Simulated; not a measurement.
# One crystal, many levels of theory: Si2As4W (MoSi2N4-type monolayer)

Wanted: a ladder of band gaps for Si2As4W (MoSi2N4-type monolayer), from density functionals to G0W0.

Method: density functionals, hybrids and G0W0, plane waves, PAW.

## 1. Set-up

The cell holds 7 atoms: 1 W, 4 As and 2 Si. Its edges and angles: a = 3.552 Å, b = 3.552 Å, c = 42.800 Å, α = 90.0°, β = 90.0°, γ = 120.0°. Vacuum lies along c.

Coordinates:

```cif
data_structure
_symmetry_space_group_name_H-M 'P 1'
_symmetry_Int_Tables_number 1
_cell_length_a 3.5516
_cell_length_b 3.5516
_cell_length_c 42.8000
_cell_angle_alpha 90.000
_cell_angle_beta 90.000
_cell_angle_gamma 120.000
_cell_volume 467.54
loop_
_atom_site_label
_atom_site_type_symbol
_atom_site_fract_x
_atom_site_fract_y
_atom_site_fract_z
_atom_site_occupancy
W1 W 0.00000 0.00000 0.50000 1
As2 As 0.33333 0.66667 0.53451 1
As3 As 0.33333 0.66667 0.46549 1
Si4 Si 0.33333 0.66667 0.58865 1
Si5 Si 0.33333 0.66667 0.41135 1
As6 As 0.66667 0.33333 0.61437 1
As7 As 0.66667 0.33333 0.38563 1
```

The structure was relaxed with LDA. The runs that relaxed it are not among those shown. Spin-orbit coupling is left out unless a step names it. The Coulomb interaction is cut off across the vacuum.

The logs state that the PAW files were generated under PBE.

## 2. LDA on the 6×6×1 mesh

Levels along a band path and on the mesh show where this functional puts the band edges.

This step: DFT, LDA, plane waves, PAW; PAW set soft_1.

The input, input.yaml:

```yaml
crystal:
  lattice:
    - [3.5515699494, 0.0, 0.0]
    - [-1.7757849747, 3.0757497995, 0.0]
    - [0.0, 0.0, 42.8]
  atoms:
    - { symbol: W, position: [0.0, 0.0, 0.5] }
    - { symbol: As, position: [0.3333333333, 0.6666666667, 0.5345136757] }
    - { symbol: As, position: [0.3333333333, 0.6666666667, 0.4654863243] }
    - { symbol: Si, position: [0.3333333333, 0.6666666667, 0.5886517272] }
    - { symbol: Si, position: [0.3333333333, 0.6666666667, 0.4113482728] }
    - { symbol: As, position: [0.6666666667, 0.3333333333, 0.6143724848] }
    - { symbol: As, position: [0.6666666667, 0.3333333333, 0.3856275152] }
  periodic: [true, true, false]
kpoints:
  mp_grid: { grid: [6, 6, 1] }
  band_path:
    path:
      - [0, 0, 0]
      - [0.5, 0, 0]
      - [0.3333333333333, 0.3333333333333, 0]
      - [0, 0, 0]
    npoints: 10
hamiltonian:
  xc: lda
  pseudopotentials: { kind: paw, paw: { folder: soft_1 }, xc_functional: pbe }
scf:
  occupations: { method: fermi_dirac, width: 0.02 }
  n_extra_bands: 6
output:
  eigenvalues: true
  forces: true
  stress: true
  write_density: true
  write_potential: true
  elf: true
  volumetric_format: npy
```

The run is started by

```sh
$ dft run input.yaml --threads 4 --pin off --max-ram 17510MiB --backend cpu --events-out ev --progress --plain --runs-dir out
```

Numbers of over 12 decimals in the logs are rounded to 6 here.

The log of the run:

```text
scf.n_extra_bands = 6 over 41 filled bands (N_el = 82.0): the run solves 47 bands
Engine: dft, aarch64-unknown-linux-gnu
Pseudopotentials: kind: paw
Pseudopotential: W, paw, valence charge 14, recommended cutoff 420 eV (normal), soft_1/W.paw
Pseudopotential: As, paw, valence charge 15, recommended cutoff 420 eV (normal), soft_1/As.paw
Pseudopotential: Si, paw, valence charge 4, recommended cutoff 420 eV (normal), soft_1/Si.paw
Functional definition: SPW92
  exchange = slater_x
  correlation = pw_c
Crystal: 7 atoms, lattice volume = 467.536 Å³
Basis set: ecut = 420 eV, 9017 PW (Γ)
Bands: 47, of which v1, the nominal top of the filled ones, is band 41 counted from 1 (40 counted from 0)
Symmetry: 12 space group operations
Space group: P-6m2 (ITA 187), of the structure as read, at distance tolerance 7.8e-5 Å
k-points: 7 of 36 (time reversal used)
Non-local potential: W, projectors of the file, l = 0: 3, l = 1: 2, l = 2: 2, l = 3: 1
Non-local potential: As, projectors of the file, l = 0: 2, l = 1: 2, l = 2: 3, l = 3: 1
Non-local potential: Si, projectors of the file, l = 0: 2, l = 1: 2, l = 2: 1
PAW form: soft (Blöchl's): semilocal exchange-correlation on the pseudo side does not see the compensation charge
PAW frozen core: W, regenerated for the run's functional, and the local potential with it (the file was generated under x = pbe(κ = 0.804, μ = 0.219515), c = pbe(β = 0.066725))
PAW frozen core: As, regenerated for the run's functional, and the local potential with it (the file was generated under x = pbe(κ = 0.804, μ = 0.219515), c = pbe(β = 0.066725))
PAW frozen core: Si, regenerated for the run's functional, and the local potential with it (the file was generated under x = pbe(κ = 0.804, μ = 0.219515), c = pbe(β = 0.066725))
PAW one-centre angular grid: W, 590 points (default); XC on 64 Gauss nodes
PAW one-centre angular grid: As, 590 points (default); XC on 64 Gauss nodes
PAW one-centre angular grid: Si, 110 points (default); XC on 64 Gauss nodes
Initial density: superposition of atomic densities (neutral atoms: chi_scale 0, normalization atom)
Initial wavefunctions: pseudopotential atomic-orbital guess
Functional: x = slater, c = lda
SCF iter   1: F=—  HF=-30443.667260 eV  |F-HF|=—  |Δ(HF+E_count)|=         —  Δρ=2.19e-2  dr2=3.68e0  ethr=3.10e-3  ⟨swp⟩=12.7  Hψ=1851  notcnv=0
preconditioner: auto → Resta (q_TF=auto, 2.041 Å⁻¹)  ε∞=2.6  [insulator: Δε(μ)=0.356 eV  Ē_g=7.898 eV  σ=0.020 eV  W_gap=1.00  n_scr=26 (ndim 8)  ℏωp=10.0 eV  f_vac=0.680  D(μ)=0.00/eV (n_scr^D=0)  ε∞_Penn≈2.6  vacuum switching on, ρ_ref=4.5e-3 e/Å³]
SCF iter   2: F=—  HF=-30443.018361 eV  |F-HF|=—  |Δ(HF+E_count)|=   6.49e-1  Δρ=1.25e-2  dr2=1.72e0  ethr=3.10e-3  ⟨swp⟩=4.4  Hψ=603  notcnv=0  defer=10
SCF iter   3: F=—  HF=-30442.966894 eV  |F-HF|=—  |Δ(HF+E_count)|=   5.15e-2  Δρ=8.38e-3  dr2=2.14e0  ethr=2.10e-3  ⟨swp⟩=4.1  Hψ=628  notcnv=0  defer=3
SCF iter   4: F=—  HF=-30442.730938 eV  |F-HF|=—  |Δ(HF+E_count)|=   2.36e-1  Δρ=1.83e-3  dr2=2.41e-2  ethr=2.10e-3  ⟨swp⟩=3.7  Hψ=518  notcnv=0  defer=10
SCF iter   5: F=—  HF=-30442.722039 eV  |F-HF|=—  |Δ(HF+E_count)|=   8.90e-3  Δρ=6.04e-4  dr2=1.70e-3  ethr=2.94e-5  ⟨swp⟩=4.1  Hψ=804  notcnv=0  defer=10
SCF iter   6: F=—  HF=-30442.722249 eV  |F-HF|=—  |Δ(HF+E_count)|=   2.11e-4  Δρ=2.59e-4  dr2=6.91e-4  ethr=2.08e-6  ⟨swp⟩=3.0  Hψ=532  notcnv=0  defer=10
SCF iter   7: F=—  HF=-30442.722219 eV  |F-HF|=—  |Δ(HF+E_count)|=   3.00e-5  Δρ=7.04e-5  dr2=8.12e-5  ethr=8.42e-7  ⟨swp⟩=3.0  Hψ=457  notcnv=0  defer=10
SCF iter   8: F=—  HF=-30442.722322 eV  |F-HF|=—  |Δ(HF+E_count)|=   1.02e-4  Δρ=2.49e-5  dr2=7.07e-6  ethr=9.90e-8  ⟨swp⟩=3.1  Hψ=529  notcnv=0  defer=10
SCF iter   9: F=—  HF=-30442.722323 eV  |F-HF|=—  |Δ(HF+E_count)|=   1.70e-6  Δρ=8.48e-6  dr2=2.06e-6  ethr=8.63e-9  ⟨swp⟩=2.9  Hψ=516  notcnv=0  defer=10
SCF iter  10: F=-30442.722323 eV  HF=-30442.722323 eV  |F-HF|=1.98e-9  |Δ(HF+E_count)|=   7.14e-8  Δρ=1.77e-6  dr2=3.61e-8  ethr=1.22e-10  ⟨swp⟩=25.4  Hψ=3731  notcnv=0
SCF 1 converged in 10 iterations: F = -30442.722323 eV  dr2 = 3.61e-8
[...]
NSCF: frozen V_eff on 31 k-points
WARN: The output density's exchange-correlation potential varies sharply where the density is thin. Do not read a vacuum level from v_tot or v_xc, or from such a field of the output density. On a cell that repeats whose density bears no net charge and no dipole along the vacuum's axis use v_es (v_loc + v_h of the components); under efield.dipole_correction with no amplitude use v_es + v_field, which holds any externa [...]
SCF converged after 10 iterations
Free energy (F): -30442.722323 eV
Harris-Foulkes:  -30442.722323 eV  (|F-HF|=1.98e-9)
Internal energy: -30442.722323 eV  (E = F + TS)
E sigma→0 (E₀):  -30442.722323 eV
Entropy (-TS):   -0.000000 eV (-0.000 meV/atom)
Fermi energy:    -4.626068 eV
--- Per-component energies (eV) ---
  E_band       = -2388.064193
  E_kinetic    = 901.799072
  E_local      = -391365.195336  (includes V_loc(G=0)·N_el)
  E_nonlocal   = -1528.786408
  E_hartree    = 195438.265063
  E_xc         = -660.768260
  E_vxc        = -626.254396  (∫ρ·V_xc dr)
  E_paw        = -17024.581139  (= ΣΔE_a)
  E_vpaw       = -646.088879  (= ΣTr[D̂ρ^β])
  E_aug_tail   = 0.000182  (compensation charges beyond the density's cutoff)
  E_ewald      = 183787.791675
  E_core_change = 8.752827  (= ΣΔE_core)
  E_smearing   = -0.000000  (= −TS)
  E_closure    = -0.000000  (closes the sum)
  Σ components = -30442.722323   (vs F -30442.722323, Δ=0.00e0)
--- Forces (eV/Å), atoms counted from 1 ---
  atom   1  W      0.00000000     0.00000000     0.00000000
  atom   2  As     0.00000000    -0.00000000     0.00017549
  atom   3  As     0.00000000    -0.00000000    -0.00017549
  atom   4  Si     0.00000000     0.00000000    -0.00160875
  atom   5  Si    -0.00000000     0.00000000     0.00160875
  atom   6  As    -0.00000000     0.00000000     0.00043752
  atom   7  As    -0.00000000     0.00000000    -0.00043752
  max |Σ_I F_I| component: 5.54e-17 eV/Å
--- 2D stress c σ (N/m, compression-positive) ---
       -0.007184       0.000000       0.000000
        0.000000      -0.007184       0.000000
        0.000000       0.000000       0.000000
  P = ½ c Tr σ = -0.0072 N/m
--- Band table (eV; the first three rows and the last of 7) ---
  k-point 0: bands = [... 37 lower, -5.7096, -5.6639, -5.6639, -5.2578, -2.4191, -2.4075, -2.1876, -2.1876, ... 2 higher]
  k-point 1: bands = [... 37 lower, -6.3586, -6.2444, -6.0934, -5.4426, -3.0928, -2.9525, -2.1158, -2.1080, ... 2 higher]
  k-point 2: bands = [... 37 lower, -7.0181, -6.4216, -6.3120, -5.9974, -3.6856, -3.4977, -3.3413, -2.8689, ... 2 higher]
  k-point 6: bands = [... 37 lower, -7.1699, -6.9768, -6.9067, -4.8774, -4.3747, -3.8128, -2.9287, -2.7032, ... 2 higher]
```

The job ended after 15 s (4 threads of Arm Neoverse V1, shared host; peak memory 1 GiB; 59 s of CPU time).

Reading the cycles: dr2 is the Hartree energy of the density residual (eV), the measure of convergence; HF is the Harris–Foulkes estimate of the energy, which meets the free energy F at convergence.

Numbers from this step:

- filled bands: 41
- gap: 0.5027 eV
- valence top at: K
- conduction bottom at: K
- least direct gap: 0.5027 eV
- cell height: 42.80 Å
- thickness between outer atoms: 9.790 Å
- ionisation potential (top face): 4.877 eV
- electron affinity (top face): 4.375 eV

Over mesh and path the gap is 0.503 eV, direct, at k = (0.333, 0.333, 0.000). The program's warnings for this run: xc potential rough in thin density.

## 3. LDA+SOC on the 9×9×1 mesh

This run has two-component orbitals with spin-orbit coupling.

This step: DFT, LDA with spin-orbit coupling, plane waves, PAW; PAW set soft_1.

Changes to input.yaml since step 2:

```diff
@@ -15,3 +15,3 @@
 kpoints:
-  mp_grid: { grid: [6, 6, 1] }
+  mp_grid: { grid: [9, 9, 1] }
   band_path:
@@ -25,6 +25,9 @@
   xc: lda
-  pseudopotentials: { kind: paw, paw: { folder: soft_1 }, xc_functional: pbe }
+  pseudopotentials: { kind: paw_fr, paw: { folder: soft_1 }, xc_functional: pbe }
 scf:
   occupations: { method: fermi_dirac, width: 0.02 }
-  n_extra_bands: 6
+  n_extra_bands: 12
+magnetization:
+  noncollinear: true
+  spin_orbit: true
 output:
@@ -33,5 +36 @@
   stress: true
-  write_density: true
-  write_potential: true
-  elf: true
-  volumetric_format: npy
```

The log of the run:

```text
[...]
non-collinear run that drives no moment, with spin-orbit: no starting moment large enough to seed its density (crystal.atoms[].spin), no starting occupations that ask for one, no magnetisation constraint and no magnetic field, so the semilocal B_xc is pinned to zero
Crystal: 7 atoms, lattice volume = 467.536 Å³
Basis set: ecut = 420 eV, 9017 PW (Γ)
Bands: 94, of which v1, the nominal top of the filled ones, is band 82 counted from 1 (81 counted from 0)
Symmetry: 12 space group operations + 12 with time reversal
[...]
k-points: 12 of 81 (time reversal used)
Projection manifold: j_resolved (fully-relativistic pseudo-atomic orbitals)
[...]
atom   3  As     0.00000000    -0.00000000     0.00501608
  atom   4  Si     0.00000000     0.00000000    -0.01497152
  atom   5  Si     0.00000000     0.00000000     0.01497152
  atom   6  As     0.00000000     0.00000000     0.02521027
  atom   7  As     0.00000000     0.00000000    -0.02521027
  max |Σ_I F_I| component: 9.41e-17 eV/Å
--- 2D stress c σ (N/m, compression-positive) ---
       -0.150529       0.000000       0.000000
        0.000000      -0.150529       0.000000
        0.000000       0.000000       0.000000
  P = ½ c Tr σ = -0.1505 N/m
--- Band table (eV; the first three rows and the last of 12) ---
  k-point 0: bands = [... 78 lower, -5.5657, -5.5657, -5.1907, -5.1907, -2.4268, -2.4268, -2.4234, -2.4234, ... 8 higher]
  k-point 1: bands = [... 78 lower, -5.9244, -5.9244, -5.2504, -5.2504, -2.7850, -2.7850, -2.6848, -2.6848, ... 8 higher]
  k-point 2: bands = [... 78 lower, -6.2262, -6.2262, -5.6326, -5.6326, -3.3150, -3.3150, -3.1201, -3.1201, ... 8 higher]
  k-point 11: bands = [... 78 lower, -6.9080, -6.9077, -5.1311, -4.6321, -4.4018, -4.3794, -3.9587, -3.6953, ... 8 higher]
[key lines of the parts left out:]
SCF converged after 11 iterations
Magnetization: |M| = 0.0000 μB,  M = (+0.0000, +0.0000, +0.0000) μB
Free energy (F): -30466.864229 eV
Fermi energy:    -4.519762 eV
```

Wall time 3.3 min (4 threads); peak memory 3.5 GiB; 13 min of CPU time.

This step gave:

- filled bands: 82
- gap: 0.2303 eV
- valence top at: K
- conduction bottom at: K
- least direct gap: 0.2303 eV
- cell height: 42.80 Å
- thickness between outer atoms: 9.790 Å
- ionisation potential (top face): 4.632 eV
- electron affinity (top face): 4.402 eV

Over mesh and path the gap is 0.230 eV, direct, at k = (0.333, 0.333, 0.000). LDA+SOC against LDA: 0.230 − 0.503 = −0.273 eV. The runs also differ in mesh (6×6×1 and 9×9×1), so how much of this comes from spin-orbit coupling alone is not known.

## 4. HSE06 on the 6×6×1 mesh

HSE06 mixes in a quarter of exact exchange at short range.

This step: DFT, HSE06, plane waves, PAW; PAW set soft_1.

The input, input.yaml:

```yaml
crystal:
  lattice:
    - [3.5515699494, 0.0, 0.0]
    - [-1.7757849747, 3.0757497995, 0.0]
    - [0.0, 0.0, 42.8]
  atoms:
    - { symbol: W, position: [0.0, 0.0, 0.5] }
    - { symbol: As, position: [0.3333333333, 0.6666666667, 0.5345136757] }
    - { symbol: As, position: [0.3333333333, 0.6666666667, 0.4654863243] }
    - { symbol: Si, position: [0.3333333333, 0.6666666667, 0.5886517272] }
    - { symbol: Si, position: [0.3333333333, 0.6666666667, 0.4113482728] }
    - { symbol: As, position: [0.6666666667, 0.3333333333, 0.6143724848] }
    - { symbol: As, position: [0.6666666667, 0.3333333333, 0.3856275152] }
  periodic: [true, true, false]
kpoints:
  mp_grid: { grid: [6, 6, 1] }
  band_path:
    path: [[0.0, 0.0, 0.0], [0.5, 0.0, 0.0], [0.3333333333, 0.3333333333, 0.0]]
    npoints: 1
hamiltonian:
  xc: hse06
  pseudopotentials: { kind: paw, paw: { folder: soft_1 } }
scf:
  occupations: { method: fixed }
  n_extra_bands: 6
  convergence: { dr2_threshold: 1.0e-10 }
output:
  eigenvalues: true
```

The log of the run:

```text
[...]
davidson cushion auto → on  (no smearing: the cushion is to keep the highest requested band from converging to the state above it; pin scf.eigensolver.cushion to override)
Crystal: 7 atoms, lattice volume = 467.536 Å³
Basis set: ecut = 420 eV, 9017 PW (Γ)
Bands: 47, of which v1, the nominal top of the filled ones, is band 41 counted from 1 (40 counted from 0)
Symmetry: 12 space group operations
[...]
k-points: 7 of 36 (time reversal used)
[...]
k-point 0: bands = [... 37 lower, -6.0057, -5.9400, -5.9400, -5.4244, -1.6421, -1.6421, -1.6294, -1.6125, ... 2 higher]
  k-point 1: bands = [... 37 lower, -6.7036, -6.5625, -6.4130, -5.6399, -2.5922, -2.4229, -1.5864, -1.4776, ... 2 higher]
  k-point 2: bands = [... 37 lower, -7.4224, -6.7656, -6.6515, -6.2332, -3.2235, -3.0005, -2.8359, -2.3842, ... 2 higher]
  k-point 6: bands = [... 37 lower, -7.6253, -7.3734, -7.3017, -4.8690, -4.0903, -3.2834, -2.4291, -2.0361, ... 2 higher]
  the weakly bound empty levels are not read free of the cell's end (exact_exchange)
[key lines of the parts left out:]
Free energy (F): -31088.820385 eV
Fermi energy:    -4.868955 eV
```

Run time: 3 min. Hardware: 4 threads; peak memory 8.3 GiB.

Numbers from this step:

- gap: 0.7786 eV
- valence top at: K
- conduction bottom at: K
- least direct gap: 0.7786 eV
- ionisation potential (top face): 4.869 eV
- electron affinity (top face): 4.090 eV
- exact-exchange fraction: 0.25

Over mesh and listed points the gap is 0.779 eV, direct, at k = (0.333, 0.333, 0.000). HSE06 against LDA: 0.779 − 0.503 = +0.276 eV, with the same mesh, files and cutoff, and both edges at the same k points. The program's warnings for this run: metallic iterate.

## 5. PBE0 on the 6×6×1 mesh

PBE0 mixes in a quarter of exact exchange at all distances.

This step: DFT, PBE0, plane waves, PAW; PAW set soft_1.

Changes to input.yaml since step 4:

```diff
@@ -20,3 +20,3 @@
 hamiltonian:
-  xc: hse06
+  xc: pbe0
   pseudopotentials: { kind: paw, paw: { folder: soft_1 } }
@@ -25,3 +25,2 @@
   n_extra_bands: 6
-  convergence: { dr2_threshold: 1.0e-10 }
 output:
```

The log of the run:

```text
[...]
Crystal: 7 atoms, lattice volume = 467.536 Å³
Basis set: ecut = 420 eV, 9017 PW (Γ)
Bands: 47, of which v1, the nominal top of the filled ones, is band 41 counted from 1 (40 counted from 0)
Symmetry: 12 space group operations
[...]
k-points: 7 of 36 (time reversal used)
[...]
k-point 0: bands = [... 37 lower, -6.3457, -6.2755, -6.2755, -5.7657, -1.2952, -1.2931, -1.2931, -1.2786, ... 2 higher]
  k-point 1: bands = [... 37 lower, -7.0523, -6.9083, -6.7615, -5.9869, -2.2576, -2.0853, -1.2290, -1.1268, ... 2 higher]
  k-point 2: bands = [... 37 lower, -7.7862, -7.1183, -7.0122, -6.5926, -2.8839, -2.6638, -2.4971, -2.0333, ... 2 higher]
  k-point 6: bands = [... 37 lower, -7.9977, -7.7419, -7.6680, -5.1515, -3.8030, -2.9449, -2.0837, -1.6704, ... 2 higher]
  the weakly bound empty levels are not read free of the cell's end (exact_exchange)
[key lines of the parts left out:]
Free energy (F): -31086.536603 eV
Fermi energy:    -5.151494 eV
```

Wall time 2.8 min (4 threads); peak memory 8.2 GiB.

This step gave:

* gap: 1.349 eV
* valence top at: K
* conduction bottom at: K
* least direct gap: 1.349 eV
* ionisation potential (top face): 5.151 eV
* electron affinity (top face): 3.803 eV
* exact-exchange fraction: 0.25

Over mesh and listed points the gap is 1.349 eV, direct, at k = (0.333, 0.333, 0.000). PBE0 against HSE06: 1.349 − 0.779 = +0.570 eV, with the same mesh, files and cutoff, and both edges at the same k points. The program's warnings for this run: metallic iterate.

(Continued in part 2 of 2.)

[Paths, hosts, dates, memory and timing lines, banners, echoed tables and standing remarks are left out of the program output.]

[Logs are printed without paths, hosts, clocks, repeated set-up lines and the standing remarks that a program may print on its own settings, such as how far it seeks lower states.]

[Runs of the session that timed out or met a known fault of the program may be left out.]

[Cells called generated may have been cut or substituted from an entry of the Crystallography Open Database or the Materials Project.]

[Hosts, paths, dates, database ids (printed as entryN), source tags and the programs' standing remarks are cut or masked in the printed files.]
